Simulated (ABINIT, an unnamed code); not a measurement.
## AlGaAs2 (zincblende [001] superlattice) (P-4m2): bands and cutoff in G0W0 with ABINIT

Aim: raise bands and screening cutoff together for AlGaAs2 (zincblende [001] superlattice) (P-4m2) and follow gap and time.

Calculated with ABINIT 10.8.3; PBEsol and many-body steps on it, plane waves.

The structure was built from a prototype and need not be the compound's stable phase.

### 1. The starting structure

It takes space group P-4m2 (No. 115, tetragonal). The conventional cell has a = 4.012 Å, b = 4.012 Å, c = 11.308 Å, α = 90.00°, β = 90.00°, γ = 90.00°. Nearest to Ga lie 4 As at 2.45 Å. Nearest to As lie 4 Ga at 2.45 Å. Nearest to As lie 2 Al at 2.45 Å and 2 Ga at 2.45 Å. Nearest to Al lie 4 As at 2.45 to 2.46 Å. Nearest to As lie 4 Al at 2.46 Å. It derives from GaAs. Farther neighbours are not listed.

The structure was relaxed with PBEsol. The structure type comes from a generator and need not be one that this composition takes. The runs that relaxed it are not among those shown.

### 2. Empty states on the mesh, 4×4×1 mesh, 396 bands

This step: ABINIT 10.8.3; DFT, PBEsol, plane waves, norm-conserving pseudopotentials.

The sums over transitions need many empty states on a uniform mesh; this step solves for them.

Input file run.abi:

```
acell 3*1.0 Angstrom
rprim 
  4.012070640132 0.000000000000 0.000000000000
  0.000000000000 4.012070640132 0.000000000000
  0.000000000000 0.000000000000 11.307870973057
ntypat 3
znucl 31 33 13
natom 8
typat 1 2 1 2 3 2 3 2
xred 
  0.000000000000 0.000000000000 0.062888263453
  0.500000000000 0.000000000000 0.187500000000
  0.500000000000 0.500000000000 0.312111736547
  0.000000000000 0.500000000000 0.437186699053
  0.000000000000 0.000000000000 0.562163356889
  0.500000000000 0.000000000000 0.687500000000
  0.500000000000 0.500000000000 0.812836643111
  0.000000000000 0.500000000000 0.937813300947
pp_dirpath "pseudos"
pseudos "Ga.upf, As.upf, Al.upf"
ecut 45
ngkpt 4 4 1
nshiftk 1
shiftk 0 0 0
kptopt 1
chksymbreak 0
iscf -2
irdden 1
istwfk *1
nband 396
nbdbuf 36
tolwfr 1e-09
nstep 60
prtvol 0
indata_prefix "in"
outdata_prefix "out"
tmpdata_prefix "tmp"
```

Started as:

```sh
OMP_NUM_THREADS=1 mpirun -n 4 abinit run.abi > log
```

Numbers of over 12 decimals in the logs are rounded to 6 here.

The log of the run:

```text
.Version 10.8.3 of ABINIT. v10.8.2 released Aug 2026.

 Symmetries : space group P-4 m 2 (#115); Bravais tP (primitive tetrag.)
[... echo of the input left out ...]
== DATASET  1 ==================================================================
-   mpi_nproc: 4, omp_nthreads: 1 (-1 if OMP is not activated)

--- !DatasetInfo
iteration_state: {dtset: 1, }
dimensions: {natom: 8, nkpt: 6, mband: 396, nsppol: 1, nspinor: 1, nspden: 1, mpw: 17765, }
cutoff_energies: {ecut:  45.0, pawecutdg:  -1.0, }
[...]
2.96443    2.96904    2.97077    2.97853    2.97853    2.98166    2.98532    2.98965
   2.98966    2.99303    2.99304    2.99980    2.99980    3.00775    3.03249    3.03585
   3.04796    3.04857    3.07531    3.07996
 prteigrs : prtvol=0 or 1, do not print more k-points.

== END DATASET(S) ==============================================================
================================================================================

 -outvars: echo values of variables after computation  --------
            nband         396
             nkpt           6
          spgroup         115
 [... the other variables as echoed above ...]

 Calculation completed.
```

Elapsed: 15 min, on 4 MPI ranks of AMD EPYC 9R45, shared host; peak memory 1.2 GiB.

This step gave:

* gap: 1.055 eV
* k of the valence top: 0, 0, 0
* k of the conduction bottom: 0, 0, 0
* least direct gap: 1.055 eV
* k points computed: 6
* lowest point of the top converged band, above the valence top: 69.9629 eV

On this mesh the gap is 1.055 eV.

The density comes from a self-consistent run that is not shown.

### 3. Screening, 4×4×1 mesh, 106 bands, screening to 76.2 eV

The RPA dielectric matrix is built and inverted for each q.

This step: RPA screening on PBEsol, plane waves, norm-conserving pseudopotentials.

run.abi: that of step 2 with these lines changed.

```diff
@@ -26,10 +26,11 @@
 chksymbreak 0
-iscf -2
-irdden 1
 istwfk *1
-nband 396
-nbdbuf 36
-tolwfr 1e-09
-nstep 60
-prtvol 0
+occopt 1
+irdwfk 1
+optdriver 3
+nband 106
+ecuteps 2.8
+inclvkb 2
+awtr 1
+symchi 1
 indata_prefix "in"
```

The log of the run:

```text
.Version 10.8.3 of ABINIT. v10.8.2 released Aug 2026.

 Symmetries : space group P-4 m 2 (#115); Bravais tP (primitive tetrag.)
[... echo of the input left out ...]
== DATASET  1 ==================================================================
-   mpi_nproc: 4, omp_nthreads: 1 (-1 if OMP is not activated)

--- !DatasetInfo
iteration_state: {dtset: 1, }
dimensions: {natom: 8, nkpt: 6, mband: 106, nsppol: 1, nspinor: 1, nspden: 1, mpw: 17765, }
cutoff_energies: {ecut:  45.0, pawecutdg:  -1.0, }
electrons: {nelect:   1.40000000E+02, charge:   0.00000000E+00, occopt:   1.00000000E+00, tsmear:   1.00000000E-02, }

 SCREENING: Calculation of the susceptibility and dielectric matrices

 Based on a program developped by R.W. Godby, V. Olevano, G. Onida, and L. Reining.
 Incorporated in ABINIT by V. Olevano, G.-M. Rignanese, and M. Torrent.
.Using double precision arithmetic ; gwpc =  8

[... cell and pseudopotentials left out ...]
--------------------------------------------------------------------------------

 ==== K-mesh for the wavefunctions ====
 Number of points in the irreducible wedge :     6
[... list of points left out ...]
 Together with  8 symmetry operations and time-reversal symmetry
 yields    16 points in the full Brillouin Zone.

 ==== Q-mesh for the screening function ====
 Number of points in the irreducible wedge :     6
[... list of points left out ...]
 Together with  8 symmetry operations and time-reversal symmetry
 yields    16 points in the full Brillouin Zone.

 setmesh: FFT mesh size selected  =    40x   40x   96
          total number of points  =       153600

 vcoul_init : cutoff-mode = AUXILIARY_FUNCTION
 q-points for optical limit:   1
     1)      0.000010    0.000020    0.000030

- screening: taking advantage of time-reversal symmetry
- Maximum band index for partially occupied states nbvw = 70
- Remaining bands to be divided among processors   nbcw = 36
- Number of bands treated by each node ~9

 Number of electrons calculated from density =  140.0000; Expected =  140.0000
 average of density, n =  0.113976
 r_s =    1.2795
 omega_plasma =   32.5658 [eV]

 calculating chi0 at frequencies [eV] :
  1    0.000000E+00    0.000000E+00
  2    0.000000E+00    3.256584E+01

--------------------------------------------------------------------------------
  q-point number  1        q = ( 0.000000, 0.000000, 0.000000) [r.l.u.]
--------------------------------------------------------------------------------
[... chi0 elements left out ...]
 For q-point:  0.000010 0.000020 0.000030
  dielectric constant =  24.0890
  dielectric constant without local fields =  26.1721

  Average fulfillment of the sum rule on Im[epsilon] for q-point    1 :     16.71  [%]
[... wings left out ...]
  q-point number  2        q = ( 0.250000, 0.000000, 0.000000) [r.l.u.]
--------------------------------------------------------------------------------
[... chi0 elements left out ...]
  Average fulfillment of the sum rule on Im[epsilon] for q-point    2 :     18.48  [%]

 [... 4 further q-points ...]
```

It took 1.9 min on 4 MPI ranks; peak memory 5.9 GiB; 7.6 min of CPU time.

This step gave:

- ε∞ with local fields, on this mesh, along the program's q direction: 24.09
- the same without local fields: 26.17
- plasma frequency: 32.57 eV
- plane waves in the screening matrix: 273

Local fields lower ε∞ by 8 %. On a Γ-centred mesh this coarse the value itself is usually too large, while a short band sum pulls it down.

### 4. 106 bands, 76.2 eV

The self-energy is evaluated for the states that the input lists, and the levels follow from it, in one-shot runs by the linearised quasiparticle equation.

This step: G0W0 on PBEsol, plane waves, norm-conserving pseudopotentials.

run.abi: that of step 3 with these lines changed.

```diff
@@ -29,8 +29,15 @@
 irdwfk 1
-optdriver 3
+optdriver 4
 nband 106
+gwcalctyp 0
+ecutsigx 45
+symsigma 1
+nkptgw 1
+kptgw 
+  0.0000000000 0.0000000000 0.0000000000
+bdgw 
+  69 72
 ecuteps 2.8
-inclvkb 2
-awtr 1
-symchi 1
+irdscr 1
+ppmodel 1
 indata_prefix "in"
```

The log of the run:

```text
.Version 10.8.3 of ABINIT. v10.8.2 released Aug 2026.

 Symmetries : space group P-4 m 2 (#115); Bravais tP (primitive tetrag.)
[... echo of the input left out ...]
== DATASET  1 ==================================================================
-   mpi_nproc: 4, omp_nthreads: 1 (-1 if OMP is not activated)

--- !DatasetInfo
iteration_state: {dtset: 1, }
dimensions: {natom: 8, nkpt: 6, mband: 106, nsppol: 1, nspinor: 1, nspden: 1, mpw: 17765, }
cutoff_energies: {ecut:  45.0, pawecutdg:  -1.0, }
electrons: {nelect:   1.40000000E+02, charge:   0.00000000E+00, occopt:   1.00000000E+00, tsmear:   1.00000000E-02, }

 SIGMA: Calculation of the GW corrections

 Based on a program developped by R.W. Godby, V. Olevano, G. Onida, and L. Reining.
 Incorporated in ABINIT by V. Olevano, G.-M. Rignanese, and M. Torrent.
.Using double precision arithmetic ; gwpc =  8

[... cell and pseudopotentials left out ...]
--------------------------------------------------------------------------------

 ==== K-mesh for the wavefunctions ====
 Number of points in the irreducible wedge :     6
[... list of points left out ...]
 Together with  8 symmetry operations and time-reversal symmetry
 yields    16 points in the full Brillouin Zone.

 ==== Q-mesh for screening function ====
 Number of points in the irreducible wedge :     6
[... list of points left out ...]
 Together with  8 symmetry operations and time-reversal symmetry
 yields    16 points in the full Brillouin Zone.

 vcoul_init : cutoff-mode = AUXILIARY_FUNCTION
 q-points for optical limit:   1
     1)      0.000010    0.000020    0.000030
 setmesh: FFT mesh size selected  =    54x   54x  144
          total number of points  =       419904

 Number of electrons calculated from density =  140.0000; Expected =  140.0000
 average of density, n =  0.113976
 r_s =    1.2795
 omega_plasma =   32.5658 [eV]

 === KS Band Gaps ===
  >>>> For spin  1
   Minimum direct gap =   1.0545 [eV], located at k-point      :   0.0000  0.0000  0.0000
   Fundamental gap    =   1.0545 [eV], Top of valence bands at :   0.0000  0.0000  0.0000
                                       Bottom of conduction at :   0.0000  0.0000  0.0000
 SIGMA fundamental parameters:
 PLASMON POLE MODEL  1
 number of plane-waves for SigmaX                17765
 number of plane-waves for SigmaC and W            273
 number of plane-waves for wavefunctions         17765
 number of bands                                   106
 number of independent spin polarizations            1
 number of spinorial components                      1
 number of k-points in IBZ                           6
 number of q-points in IBZ                           6
 number of symmetry operations                       8
 number of k-points in BZ                           16
 number of q-points in BZ                           16
 number of frequencies for dSigma/dE                 9
 frequency step for dSigma/dE [eV]                0.25
 number of omega for Sigma on real axis              0
 max omega for Sigma on real axis  [eV]           0.00
 zcut for avoiding poles [eV]                     0.10

 EPSILON^-1 parameters (SCR file):
 dimension of the eps^-1 matrix on file            273
 dimension of the eps^-1 matrix used               273
 number of plane-waves for wavefunctions         17765
 number of bands                                   106
 number of q-points in IBZ                           6
 number of frequencies                               2
 number of real frequencies                          1
 number of imag frequencies                          1

 matrix elements of self-energy operator (all in [eV])

 Perturbative Calculation

--- !SelfEnergy_ee
iteration_state: {dtset: 1, }
kpoint     : [   0.000,    0.000,    0.000, ]
spin       : 1
KS_gap     :    1.055
QP_gap     :    1.710
Delta_QP_KS:    0.655
data: !SigmaeeData |
     Band     E0 <VxcDFT>   SigX SigC(E0)      Z dSigC/dE  Sig(E)    E-E0       E
       69   5.075 -13.777 -15.384   2.406   0.796  -0.257 -13.142   0.636   5.711
       70   5.075 -13.777 -15.384   2.406   0.796  -0.257 -13.142   0.636   5.711
       71   6.130 -13.319  -9.260  -2.448   0.801  -0.248 -12.027   1.291   7.421
       72   6.394  -9.397  -5.538  -2.851   0.808  -0.238  -8.582   0.815   7.208

== END DATASET(S) ==============================================================
================================================================================

 -outvars: echo values of variables after computation  --------
           etotal      0.0000000000E+00
            nband         106
             nkpt           6
          spgroup         115
 [... the other variables as echoed above ...]

 Calculation completed.
```

Run time: 10 s. Hardware: 4 MPI ranks; peak memory 2.8 GiB.

Numbers from this step:

* G0W0 gap on the points computed: 1.497 eV
* starting gap on the mesh: 1.055 eV
* k of the valence top: 0, 0, 0
* k of the conduction bottom: 0, 0, 0
* Z at the valence top: 0.796
* Z at the conduction bottom: 0.808
* least direct G0W0 gap on the computed points: 1.497 eV

The gap on the mesh goes from 1.05 eV to 1.50 eV, a correction of +0.44 eV.

### 5. Screening, 4×4×1 mesh, 188 bands, screening to 141.5 eV

This step: RPA screening on PBEsol, plane waves, norm-conserving pseudopotentials.

run.abi: that of step 4 with these lines changed.

```diff
@@ -29,15 +29,8 @@
 irdwfk 1
-optdriver 4
-nband 106
-gwcalctyp 0
-ecutsigx 45
-symsigma 1
-nkptgw 1
-kptgw 
-  0.0000000000 0.0000000000 0.0000000000
-bdgw 
-  69 72
-ecuteps 2.8
-irdscr 1
-ppmodel 1
+optdriver 3
+nband 188
+ecuteps 5.2
+inclvkb 2
+awtr 1
+symchi 1
 indata_prefix "in"
```

The log of the run:

```text
.Version 10.8.3 of ABINIT. v10.8.2 released Aug 2026.

 Symmetries : space group P-4 m 2 (#115); Bravais tP (primitive tetrag.)
[... echo of the input left out ...]
== DATASET  1 ==================================================================
-   mpi_nproc: 4, omp_nthreads: 1 (-1 if OMP is not activated)

--- !DatasetInfo
iteration_state: {dtset: 1, }
dimensions: {natom: 8, nkpt: 6, mband: 188, nsppol: 1, nspinor: 1, nspden: 1, mpw: 17765, }
cutoff_energies: {ecut:  45.0, pawecutdg:  -1.0, }
electrons: {nelect:   1.40000000E+02, charge:   0.00000000E+00, occopt:   1.00000000E+00, tsmear:   1.00000000E-02, }

 SCREENING: Calculation of the susceptibility and dielectric matrices

 Based on a program developped by R.W. Godby, V. Olevano, G. Onida, and L. Reining.
 Incorporated in ABINIT by V. Olevano, G.-M. Rignanese, and M. Torrent.
.Using double precision arithmetic ; gwpc =  8

[... cell and pseudopotentials left out ...]
--------------------------------------------------------------------------------

 ==== K-mesh for the wavefunctions ====
 Number of points in the irreducible wedge :     6
[... list of points left out ...]
 Together with  8 symmetry operations and time-reversal symmetry
 yields    16 points in the full Brillouin Zone.

 ==== Q-mesh for the screening function ====
 Number of points in the irreducible wedge :     6
[... list of points left out ...]
 Together with  8 symmetry operations and time-reversal symmetry
 yields    16 points in the full Brillouin Zone.

 setmesh: FFT mesh size selected  =    36x   36x   96
          total number of points  =       124416

 vcoul_init : cutoff-mode = AUXILIARY_FUNCTION
 q-points for optical limit:   1
     1)      0.000010    0.000020    0.000030

- screening: taking advantage of time-reversal symmetry
- Maximum band index for partially occupied states nbvw = 70
- Remaining bands to be divided among processors   nbcw = 118
- Number of bands treated by each node ~29

 Number of electrons calculated from density =  140.0000; Expected =  140.0000
 average of density, n =  0.113976
 r_s =    1.2795
 omega_plasma =   32.5658 [eV]

 calculating chi0 at frequencies [eV] :
  1    0.000000E+00    0.000000E+00
  2    0.000000E+00    3.256584E+01

--------------------------------------------------------------------------------
  q-point number  1        q = ( 0.000000, 0.000000, 0.000000) [r.l.u.]
--------------------------------------------------------------------------------
[... chi0 elements left out ...]
 For q-point:  0.000010 0.000020 0.000030
  dielectric constant =  24.1987
  dielectric constant without local fields =  26.2099

  Average fulfillment of the sum rule on Im[epsilon] for q-point    1 :     25.32  [%]
[... wings left out ...]
  q-point number  2        q = ( 0.250000, 0.000000, 0.000000) [r.l.u.]
--------------------------------------------------------------------------------
[... chi0 elements left out ...]
  Average fulfillment of the sum rule on Im[epsilon] for q-point    2 :     26.25  [%]

 [... 4 further q-points ...]
```

It took 6.4 min on 4 MPI ranks; peak memory 6.2 GiB; 25 min of CPU time.

Numbers from this step:

* ε∞ with local fields, on this mesh, along the program's q direction: 24.20
* the same without local fields: 26.21
* plasma frequency: 32.57 eV
* plane waves in the screening matrix: 689

(Continued in part 2 of 2.)

[Paths, hosts, dates, memory and timing lines, banners, echoed tables and standing remarks are left out of the program output.]

[Logs are printed without paths, hosts, clocks, repeated set-up lines and the standing remarks that a program may print on its own settings, such as how far it seeks lower states.]

[Runs of the session that timed out or met a known fault of the program may be left out.]

[Hosts, paths, dates, database ids (printed as entryN), source tags and the programs' standing remarks are cut or masked in the printed files.]

[G0W0 gaps are taken among the corrected bands and points alone; a level outside them can change the order at an edge.]

[Where the unnamed code stands beside ABINIT at settings called matched, ABINIT's density can come from a denser mesh and the files from another edition; pairs whose starting gaps differed by over 0.03 eV were left out, so agreement reads better than it is.]
